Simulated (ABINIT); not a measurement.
Entries from a set of simulations; values are calculated unless marked as measured.

```cif
data_li3tecl
_symmetry_space_group_name_H-M 'Pm-3m'
_symmetry_Int_Tables_number 221
_cell_length_a 5.1347
_cell_length_b 5.1347
_cell_length_c 5.1347
_cell_angle_alpha 90.000
_cell_angle_beta 90.000
_cell_angle_gamma 90.000
_cell_volume 135.38
loop_
_atom_site_label
_atom_site_type_symbol
_atom_site_symmetry_multiplicity
_atom_site_Wyckoff_symbol
_atom_site_fract_x
_atom_site_fract_y
_atom_site_fract_z
_atom_site_occupancy
Cl1 Cl 1 a 0.00000 0.00000 0.00000 1
Te1 Te 1 b 0.50000 0.50000 0.50000 1
Li1 Li 3 c 0.50000 0.50000 0.00000 1
_calc_subject 'Li3TeCl (Pm-3m): zone-centre phonons'
_calc_method 'DFT PBEsol, scalar-relativistic, plane waves, PseudoDojo norm-conserving pseudopotentials'
_calc_program 'ABINIT 10.8.3'
_calc_settings_of_one_run 'cutoff 34 Ha, 4×4×4 k-mesh, nonlocal form spherical harmonics, fixed occupations, q point (0, 0, 0), field response on, tolvrs 1.00e-10'
_calc_notes 'The structure was built from a prototype and need not be the compound’s stable phase. These are harmonic frequencies at zero temperature: anharmonic shifts and linewidths and thermal expansion are left out. Spin-orbit coupling is left out, which can matter for the heavy elements here.'
_calc_space_group_after_relaxation 'Pm-3m'
_calc_volume_per_atom '27.1 Å³'
_calc_highest_optical_zone_centre_mode_no_lo_to_term '512.7 cm⁻¹'
_calc_lowest_optical_zone_centre_mode '-175.1 cm⁻¹'
_calc_highest_mode_moved_by_the_lo_to_term '543.1 cm⁻¹'
_calc_mean_high_frequency_dielectric_constant '3.29'
_calc_largest_born_charge_in_size_third_of_the_trace '1.58 e'
_calc_imaginary_optical_modes_at_the_zone_centre_no_q_mesh_in_this_session 'yes'
```

Measured cost of this study's runs, whether or not they are used above (ABINIT, PBEsol, Li3TeCl, 5 atoms, k-mesh 4×4×4), on shared hosts:

| run | cutoff | hardware | runs | wall time |
| --- | --- | --- | --- | --- |
| single point | 34 Ha | 4 MPI ranks of Arm Neoverse V2 | 2 | 20 to 29 s each |
| relax cell and atoms | 34 Ha | 4 MPI ranks of Arm Neoverse V2 | 2 | 33 s to 5 min each |
| relax cell and atoms | 42 Ha | 4 MPI ranks of Arm Neoverse V2 | 1 | 63 s |
| non-self-consistent bands | 34 Ha | 4 MPI ranks of Arm Neoverse V2 | 1 | 13 s |
| zone-centre linear response | 34 Ha | 4 MPI ranks of Arm Neoverse V2 | 1 | 4.3 min |
| zone-centre analysis | 34 Ha | 1 thread of Arm Neoverse V2 | 1 | 0.52 s |

Each time is that of one step. Some steps read the files of earlier runs, which need not all be listed here.

[Host names and launcher messages were left out of these logs when they were recorded.]

[Logs are printed without paths, hosts, clocks, repeated set-up lines and the standing remarks that a program may print on its own settings, such as how far it seeks lower states.]

[Hosts, paths, dates, database ids (printed as entryN), source tags and the programs' standing remarks are cut or masked in the printed files.]
